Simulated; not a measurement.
# ZnTe2H2: complex band structure, part 2 of 4

Wanted: the relaxed cell of ZnTe2H2, its band edges and its decay constants. It is built by putting Zn for Cd, Te for O in the CdH2O2 structure of space group P-3m1, with the volume rescaled by atomic radii. The parent structure comes from the Materials Project.

PBE DFT, plane waves, PAW files (the session's first sound run).

So far. Step 2 (Cell and atoms at rest): The largest force component on a free atom ends at 2.6e-4 eV/Å.

The structure was built from a prototype and need not be the compound's stable phase.

### 3. The bulk crystal and its band edges

The energy window and the wavevectors of the next steps follow from the band edges, so these are searched first, off the mesh as well.

input.yaml reads:

```yaml
crystal:
  lattice:
    - [4.4546847078, 0.0, 0.0]
    - [-2.2273423539, 3.8578701228, 0.0]
    - [0.0, 0.0, 7.4792715871]
  atoms:
    - { symbol: Zn, position: [0.0, 0.0, 0.0] }
    - { symbol: H, position: [0.6666666667, 0.3333333333, 0.5940758743] }
    - { symbol: H, position: [0.3333333333, 0.6666666667, 0.4059241257] }
    - { symbol: Te, position: [0.6666666667, 0.3333333333, 0.8195866043] }
    - { symbol: Te, position: [0.3333333333, 0.6666666667, 0.1804133957] }
kpoints:
  mp_grid: { grid: [6, 6, 4] }
  band_path: { path: [VBM, CBM], npoints: 30 }
scf:
  occupations: { method: fixed }
hamiltonian:
  xc: pbe
output:
  eigenvalues: true
  write_potential: true
  write_density: true
  volumetric_format: npy
```

The run is started by

```bash
$ dft run input.yaml --threads 2 --pin off --max-ram 4096MiB --backend cpu --events-out ev --progress --plain --runs-dir out
```

Numbers of over 12 decimals in the logs are rounded to 6 here.

Output:

```text
[...]
Crystal: 5 atoms, lattice volume = 128.536 Å³
Basis set: ecut = 420 eV, 2563 PW (Γ)
Bands: 28, of which v1, the nominal top of the filled ones, is band 23 counted from 1 (22 counted from 0)
Symmetry: 12 space group operations
[...]
k-points: 24 of 144
[...]
SCF iter   1: F=—  HF=-17310.105154 eV  |F-HF|=—  |Δ(HF+E_count)|=         —  Δρ=2.92e-3  dr2=1.54e-2  ethr=1.77e-3  ⟨swp⟩=5.0  Hψ=2690  notcnv=0  defer=68
[...]
SCF iter   8: F=-17310.102897 eV  HF=-17310.102897 eV  |F-HF|=3.82e-8  |Δ(HF+E_count)|=   7.16e-7  Δρ=3.10e-6  dr2=1.76e-8  ethr=2.17e-10  ⟨swp⟩=10.4  Hψ=2884  notcnv=0
SCF 1 converged in 8 iterations: F = -17310.102897 eV  dr2 = 1.76e-8
[...]
NSCF: frozen V_eff on 34 k-points
[...]
SCF converged after 8 iterations
Free energy (F): -17310.102897 eV
[...]
Internal energy: -17310.102897 eV  (E = F + TS)
E sigma→0 (E₀):  -17310.102897 eV
Fermi energy:    4.285117 eV
[...]
--- Band table (eV; the first three rows and the last of 24) ---
  k-point 0: bands = [... 19 lower, 3.7081, 3.7081, 3.7805, 3.7805, 4.9244, 6.5768, 7.5981, 8.8647, ... 1 higher]
  k-point 1: bands = [... 19 lower, 3.7193, 3.7193, 3.7728, 3.7728, 5.2622, 6.6667, 7.6014, 8.8014, ... 1 higher]
  k-point 2: bands = [... 19 lower, 3.7369, 3.7369, 3.7588, 3.7588, 5.5904, 6.8005, 7.5707, 8.5815, ... 1 higher]
  k-point 23: bands = [... 19 lower, -0.4841, 2.3838, 2.8056, 2.8056, 7.1933, 7.2526, 7.2526, 10.0399, ... 1 higher]
```

Run time: 13 s. Hardware: 2 threads of Arm Neoverse V2, shared host; peak memory 0.38 GiB.

Numbers from this step:

```
free energy         : -17310.1029 eV
Fermi energy        : 4.285 eV
gap on the k-mesh   : 0.6392 eV
gap on path         : 0.6332 eV, by band count; negative where bands overlap
direct gap on path  : 1.133 eV
edge places on path : 0, 0.4677 1/A along the path
```

Electronic bands along the path, in eV, zero at the Fermi level (highest filled level under fixed occupations); v1 is the highest filled band, c1 the lowest empty one:

```
  point     v4     v3     v2     v1    c1    c2    c3    c4
    VBM  -2.97  -1.82  -1.80   0.01  1.86  2.62  4.10  4.71
halfway  -1.92  -1.21  -0.96  -0.10  1.62  2.77  3.23  4.69
    CBM  -0.58  -0.58  -0.50  -0.50  0.64  2.29  3.31  4.58
```

The searched edges give 0.633 eV, against 0.639 eV on the mesh.

### 4. Complex bands, plane (001), k-mesh 6×6×4

This step: PBE DFT, plane waves, PAW files; complex bands by layer matching along the plane's normal.

The same crystal is laid in a cell whose first two vectors span the (001) plane (indices of the standard conventional cell, whose axes can be ordered otherwise than in the bulk input). At fixed energy and wavevector in the plane the solver finds all kz, real and complex. A few wavevectors are listed, (0, 0), (0, 0.2865) and (0.5, 0) in units of the plane's reciprocal vectors; the slowest state needn't be among them.

input.yaml reads:

```yaml
crystal:
  lattice:
    - [4.454684708, 0.0, 0.0]
    - [2.227342354, 3.857870123, 0.0]
    - [0.0, 0.0, 7.479271587]
  atoms:
    - { symbol: Zn, position: [0.0, 0.0, 0.0] }
    - { symbol: H, position: [0.3333333333, 0.3333333333, 0.5940758743] }
    - { symbol: H, position: [0.6666666667, 0.6666666667, 0.4059241257] }
    - { symbol: Te, position: [0.3333333333, 0.3333333333, 0.8195866043] }
    - { symbol: Te, position: [0.6666666667, 0.6666666667, 0.1804133957] }
kpoints:
  mp_grid: { grid: [6, 6, 4] }
scf:
  occupations: { method: fixed }
hamiltonian:
  xc: pbe
output:
  eigenvalues: true
  transmission:
    leads: [[0, 0]]
    kpoints: [[0.0, 0.0], [0.0, 0.2865], [0.5, 0.0]]
    e_range: [-1.0, 1.63]
    de: 0.05
```

Output:

```text
[...]
Crystal: 5 atoms, lattice volume = 128.536 Å³
Basis set: ecut = 420 eV, 2563 PW (Γ)
Bands: 28, of which v1, the nominal top of the filled ones, is band 23 counted from 1 (22 counted from 0)
Symmetry: 12 space group operations
[...]
k-points: 24 of 144
[...]
SCF iter   1: F=—  HF=-17310.105143 eV  |F-HF|=—  |Δ(HF+E_count)|=         —  Δρ=2.92e-3  dr2=1.54e-2  ethr=1.77e-3  ⟨swp⟩=5.0  Hψ=2690  notcnv=0  defer=68
[...]
SCF iter   8: F=-17310.102897 eV  HF=-17310.102897 eV  |F-HF|=3.82e-8  |Δ(HF+E_count)|=   7.16e-7  Δρ=3.10e-6  dr2=1.76e-8  ethr=2.17e-10  ⟨swp⟩=10.4  Hψ=2884  notcnv=0
SCF 1 converged in 8 iterations: F = -17310.102897 eV  dr2 = 1.76e-8
[...]
transmission: 10 of 30 steps passed
transmission: 20 of 30 steps passed
transmission: 30 of 30 steps passed
SCF converged after 8 iterations
Free energy (F): -17310.102897 eV
[...]
Internal energy: -17310.102897 eV  (E = F + TS)
E sigma→0 (E₀):  -17310.102897 eV
Fermi energy:    4.285117 eV
[...]
--- Band table (eV; the first three rows and the last of 24) ---
  k-point 0: bands = [... 19 lower, 3.7081, 3.7081, 3.7805, 3.7805, 4.9244, 6.5768, 7.5981, 8.8647, ... 1 higher]
  k-point 1: bands = [... 19 lower, 3.7193, 3.7193, 3.7728, 3.7728, 5.2622, 6.6667, 7.6014, 8.8014, ... 1 higher]
  k-point 2: bands = [... 19 lower, 3.7369, 3.7369, 3.7588, 3.7588, 5.5904, 6.8005, 7.5707, 8.5815, ... 1 higher]
  k-point 23: bands = [... 19 lower, -0.4841, 2.3838, 2.8056, 2.8056, 7.1933, 7.2526, 7.2526, 10.0399, ... 1 higher]
--- Transmission ---
  basis      : 151 plane waves across, 10 finite elements along
  points     : 3, as listed
  energies   : 53 from -1.000000 to 1.600000 eV about the Fermi level, 0.050000 eV apart; the leads are filled to 0.319624 eV, and channels, transmission and decay are at 0.300000 eV
  crystal 0  : H2Te2Zn1, at the sites [0, 0], period 7.4793 Å: whole cells are its period
    offset         : up to 0.0000 Å between an atom of the period and one for which it stands
    channels       : 0.000000e0 a spin
    conductance    : none, the energies end too early or step too widely for 300 K: set another output.transmission.e_range or a lower de, or, where they end at an eighth of basis.ecutwfc, a higher one
    slowest decay  : 0.1709 /Å at (0.0000, 0.0000)
```

The job ended after 18 s (2 threads; peak memory 0.5 GiB).

Numbers from this step:

| Quantity | Value |
| --- | --- |
| level to which the leads are filled | 0.3196 eV from the Fermi level |
| decay constant at the filling level, zone centre | 0.1709 Å⁻¹ |
| decay constant at the filling level, slowest listed point | 0.1709 Å⁻¹ |

K parallel (0, 0); values up to 1.5 1/Å, a degenerate pair printed once or twice; energies at which all values exceed this have no row. The Im kz of the slowest decaying states by energy, zero at the highest filled level on the SCF mesh:

```
energy (eV)  decay 1 (Å⁻¹)  decay 2 (Å⁻¹)  decay 3 (Å⁻¹)  decay 4 (Å⁻¹)
      -1.00          0.281          0.763          0.917          0.950
      -0.90          0.278          0.706          0.905          0.925
      -0.80          0.275          0.632          0.892          0.895
      -0.70          0.272          0.521          0.857          0.880
      -0.60          0.267          0.269          0.806          0.867
      -0.50          0.161          0.262          0.714          0.854
      -0.40          0.256          0.644          0.841           1.26
      -0.25          0.244          0.731          0.820           1.24
      -0.15          0.235          0.762          0.806           1.22
      -0.05          0.225          0.784          0.792           1.21
       0.00          0.219          0.785          0.793           1.20
       0.05          0.213          0.778          0.800           1.19
       0.15          0.198          0.763          0.812           1.18
       0.25          0.181          0.748          0.821           1.16
       0.35          0.160          0.733          0.828           1.15
       0.45          0.132          0.717          0.833           1.13
       0.55         0.0933          0.701          0.837           1.12
       0.65          0.684          0.839           1.10              -
       0.75          0.667          0.841           1.09              -
       0.85          0.649          0.841           1.07              -
       1.00          0.621          0.840           1.05              -
       1.10          0.601          0.839           1.03              -
       1.20          0.580          0.825          0.848           1.02
       1.30          0.558          0.809          0.858           1.00
       1.40         0.0998          0.535          0.798          0.863
       1.50          0.140          0.510          0.788          0.866
       1.60          0.169          0.484          0.778          0.868
```

K parallel (0, 0.2865); values up to 1.5 1/Å, a degenerate pair printed once or twice; energies at which all values exceed this have no row. The Im kz of the slowest decaying states by energy, zero at the highest filled level on the SCF mesh:

```
energy (eV)  decay 1 (Å⁻¹)  decay 2 (Å⁻¹)  decay 3 (Å⁻¹)  decay 4 (Å⁻¹)
      -1.00          0.343          0.359          0.483          0.953
      -0.90          0.352          0.365          0.477          0.940
      -0.80          0.360          0.369          0.468          0.927
      -0.70          0.366          0.373          0.455          0.914
      -0.60          0.372          0.375          0.438          0.901
      -0.50          0.376          0.376          0.415          0.888
      -0.40          0.376          0.380          0.385          0.875
      -0.25          0.317          0.374          0.383          0.855
      -0.15          0.232          0.372          0.385          0.841
      -0.05          0.369          0.386          0.827           1.36
       0.00          0.367          0.386          0.820           1.36
       0.05          0.184          0.365          0.387          0.813
       0.15          0.295          0.361          0.386          0.799
       0.25          0.353          0.355          0.386          0.785
       0.35          0.349          0.384          0.393          0.771
       0.45          0.341          0.382          0.422          0.757
       0.55          0.333          0.380          0.445          0.742
       0.65          0.323          0.376          0.464          0.727
       0.75          0.313          0.372          0.479          0.712
       0.85          0.300          0.368          0.492          0.697
       1.00          0.278          0.359          0.508          0.674
       1.10          0.261          0.352          0.517          0.658
       1.20          0.240          0.344          0.524          0.643
       1.30          0.215          0.335          0.530          0.627
       1.40          0.182          0.324          0.536          0.611
       1.50          0.137          0.311          0.540          0.596
       1.60         0.0395          0.296          0.544          0.580
```

K parallel (0.5, 0); values up to 1.5 1/Å, a degenerate pair printed once or twice; energies at which all values exceed this have no row. Table of Im kz of the slowest decaying states by energy, zero at the highest filled level on the SCF mesh:

```
energy (eV)  decay 1 (Å⁻¹)  decay 2 (Å⁻¹)  decay 3 (Å⁻¹)  decay 4 (Å⁻¹)
      -1.00          0.354          0.476          0.916              -
      -0.90          0.357          0.464          0.903              -
      -0.80          0.358          0.449          0.889              -
      -0.70          0.359          0.431          0.875              -
      -0.60          0.359          0.409          0.861              -
      -0.50          0.359          0.381          0.847              -
      -0.40          0.345          0.358          0.832              -
      -0.25          0.258          0.355          0.810              -
      -0.15          0.123          0.352          0.795              -
      -0.05          0.349          0.780              -              -
       0.00          0.138          0.347          0.772              -
       0.05          0.213          0.345          0.765              -
       0.15          0.292          0.340          0.749              -
       0.25          0.335          0.339          0.733              -
       0.35          0.329          0.372          0.716              -
       0.45          0.322          0.397          0.699              -
       0.55          0.314          0.417          0.682              -
       0.65          0.305          0.433          0.664              -
       0.75          0.294          0.447          0.645              -
       0.85          0.282          0.458          0.625              -
       1.00          0.258          0.472          0.594              -
       1.10          0.237          0.479          0.572              -
       1.20          0.206          0.485          0.547              -
       1.30          0.137          0.490          0.520              -
       1.40          0.260          0.489          0.494              -
       1.50          0.321          0.448          0.498              -
       1.60         0.0716          0.385          0.500              -
```

At the listed wavevectors the last open channel is at +0.00 eV and the next at +0.65 eV on the grid. At +0.30 eV, the grid energy nearest the filling level (the middle of the gap on the SCF mesh), the slowest state at the listed wavevectors decays with κ = 0.171 Å⁻¹, its amplitude falling by e over 5.9 Å. Through 1 nm of this crystal that state's transmission falls by exp(−2 × 0.171 Å⁻¹ × 10 Å) = 0.033.

### 5. Decay over the two-dimensional zone

The listed points could miss the slowest state, so one energy near mid-gap is solved on a mesh of 12×12.

input.yaml: that of step 4 with these lines changed.

```diff
@@ -19,6 +19,2 @@
   eigenvalues: true
-  transmission:
-    leads: [[0, 0]]
-    kpoints: [[0.0, 0.0], [0.0, 0.2865], [0.5, 0.0]]
-    e_range: [-1.0, 1.63]
-    de: 0.05
+  transmission: { leads: [[0, 0]], kmesh: [12, 12], e_range: [0.32, 0.33], de: 0.05 }
```

Output:

```text
[...]
Crystal: 5 atoms, lattice volume = 128.536 Å³
Basis set: ecut = 420 eV, 2563 PW (Γ)
Bands: 28, of which v1, the nominal top of the filled ones, is band 23 counted from 1 (22 counted from 0)
Symmetry: 12 space group operations
[...]
k-points: 24 of 144
[...]
SCF iter   1: F=—  HF=-17310.105143 eV  |F-HF|=—  |Δ(HF+E_count)|=         —  Δρ=2.92e-3  dr2=1.54e-2  ethr=1.77e-3  ⟨swp⟩=5.0  Hψ=2690  notcnv=0  defer=68
[...]
SCF iter   8: F=-17310.102897 eV  HF=-17310.102897 eV  |F-HF|=3.82e-8  |Δ(HF+E_count)|=   7.16e-7  Δρ=3.10e-6  dr2=1.76e-8  ethr=2.17e-10  ⟨swp⟩=10.4  Hψ=2884  notcnv=0
SCF 1 converged in 8 iterations: F = -17310.102897 eV  dr2 = 1.76e-8
[...]
transmission: 40 of 190 steps passed
transmission: 80 of 190 steps passed
[...]
transmission: 190 of 190 steps passed
SCF converged after 8 iterations
Free energy (F): -17310.102897 eV
[...]
Internal energy: -17310.102897 eV  (E = F + TS)
E sigma→0 (E₀):  -17310.102897 eV
Fermi energy:    4.285117 eV
[...]
--- Band table (eV; the first three rows and the last of 24) ---
  k-point 0: bands = [... 19 lower, 3.7081, 3.7081, 3.7805, 3.7805, 4.9244, 6.5768, 7.5981, 8.8647, ... 1 higher]
  k-point 1: bands = [... 19 lower, 3.7193, 3.7193, 3.7728, 3.7728, 5.2622, 6.6667, 7.6014, 8.8014, ... 1 higher]
  k-point 2: bands = [... 19 lower, 3.7369, 3.7369, 3.7588, 3.7588, 5.5904, 6.8005, 7.5707, 8.5815, ... 1 higher]
  k-point 23: bands = [... 19 lower, -0.4841, 2.3838, 2.8056, 2.8056, 7.1933, 7.2526, 7.2526, 10.0399, ... 1 higher]
--- Transmission ---
  basis      : 151 plane waves across, 10 finite elements along
  points     : 19, standing for a mesh of 12 x 12
  energies   : 1 from 0.320000 to 0.320000 eV about the Fermi level; the leads are filled to 0.319624 eV, and channels, transmission and decay are at 0.320000 eV
  crystal 0  : H2Te2Zn1, at the sites [0, 0], period 7.4793 Å: whole cells are its period
[...]
channels       : 0.000000e0 a spin
    conductance    : none, crystal 0 has no channel at the energies, or these end too early or step too widely for 300 K: set another output.transmission.e_range or a lower de, or, where they end at an eighth of basis.ecutwfc, a higher one
    slowest decay  : 0.1666 /Å at (0.0000, 0.0000)
```

Run time: 15 s. Hardware: 2 threads; peak memory 0.56 GiB; 30 s of CPU time.

Numbers from this step:

| Property | Result |
| --- | --- |
| least decay constant on the mesh | 0.1666 Å⁻¹ |

Slowest decay constant (1/Å; 0 where a channel is open) over k1 and k2. At 0.3200 eV from the Fermi level.

Values, 12 rows by 12 columns:
```
0.326 0.328 0.322 0.322 0.328 0.326 0.325 0.326 0.332 0.332 0.326 0.325
0.323 0.322 0.322 0.322 0.323 0.326 0.337 0.344 0.356 0.344 0.337 0.326
0.329 0.322 0.322 0.329 0.332 0.344 0.365 0.378 0.378 0.365 0.344 0.332
0.323 0.328 0.323 0.332 0.356 0.378 0.387 0.431 0.387 0.378 0.356 0.332
0.326 0.326 0.326 0.344 0.378 0.431 0.311 0.311 0.431 0.378 0.344 0.326
0.331 0.325 0.337 0.365 0.387 0.311 0.167 0.311 0.387 0.365 0.337 0.325
0.326 0.326 0.344 0.378 0.431 0.311 0.311 0.431 0.378 0.344 0.326 0.326
0.323 0.332 0.356 0.378 0.387 0.431 0.387 0.378 0.356 0.332 0.323 0.328
0.329 0.332 0.344 0.365 0.378 0.378 0.365 0.344 0.332 0.329 0.322 0.322
0.323 0.326 0.337 0.344 0.356 0.344 0.337 0.326 0.323 0.322 0.322 0.322
0.326 0.325 0.326 0.332 0.332 0.326 0.325 0.326 0.328 0.322 0.322 0.328
0.331 0.326 0.323 0.329 0.323 0.326 0.331 0.326 0.323 0.329 0.323 0.326
```
Columns: k1 (b1) from -0.5 to 0.417; rows upwards: k2 (b2) from -0.5 to 0.417.

The least value on the mesh is 0.167 Å⁻¹ at +0.32 eV. At that energy the listed points give about 0.166 Å⁻¹ by interpolation, so the mesh holds no clearly slower state.

(Continued in part 3 of 4.)

[Logs are printed without paths, hosts, clocks, repeated set-up lines and the standing remarks that a program may print on its own settings, such as how far it seeks lower states.]

[Hosts, paths, dates, database ids (printed as entryN), source tags and the programs' standing remarks are cut or masked in the printed files.]
